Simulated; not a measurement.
Computed results, one entry a study.

**Stack of 2H-WTe2 under TaSi2P4, shifted by a third of the diagonal in a perpendicular field**

The cell holds 10 atoms: 2 Te, 1 W, 4 P, 2 Si and 1 Ta. Its edges and angles: a = 3.493 Å, b = 3.493 Å, c = 34.861 Å, α = 90.0°, β = 90.0°, γ = 120.0°. Regions: layer 1: 2H-WTe2, 3 atoms (2 Te and 1 W); layer 2: TaSi2P4, 7 atoms (4 P, 2 Si and 1 Ta). Vacuum lies along c.

* method: plane-wave DFT, PBE-D3(BJ), built-in PAW (and 1 further level or step)
* program: unnamed code
* settings of one run: cutoff 420 eV, 18×18×1 k-mesh, smearing width 0.05 eV, 2 layers, stack of 2H-WTe2 under TaSi2P4, shifted by a third of the diagonal, PAW set soft 2
* cost: 8 runs, 11 min in all on 4 threads of Intel Xeon Platinum 8488C (Sapphire Rapids), shared host (the runs of this entry)
* notes: The program’s warnings: xc potential rough in thin density. There is no gap over 0.03 eV, with or without the field. The first relaxation ran with spin and lost its moment, and the later runs have none; other magnetic states were not tried. Spin-orbit coupling is left out, which matters for the bands of elements this heavy. The outer anions sit over the metal atoms, one of several polytypes of such layers and not the lowest for every compound.
* gap without field: none
* work function, upper face: 5.41 eV
* step between the vacuum levels: 0.760 eV
* equivalent conductor thickness, atoms held: 19.0 Å

The induced dipole equals that of a perfect conductor 19.03 Å thick, while the outer atoms lie 16.86 Å apart. The two faces differ: the vacuum level above lies 0.76 eV higher than the one below.

[Hosts, paths, dates, database ids (printed as entryN), source tags and the programs' standing remarks are cut or masked in the printed files.]

[Maps of the electrostatic potential energy from the program leave out the sawtooth potential of an applied field or a dipole correction, so their vacuum need not be flat; planar profiles and work functions include it.]
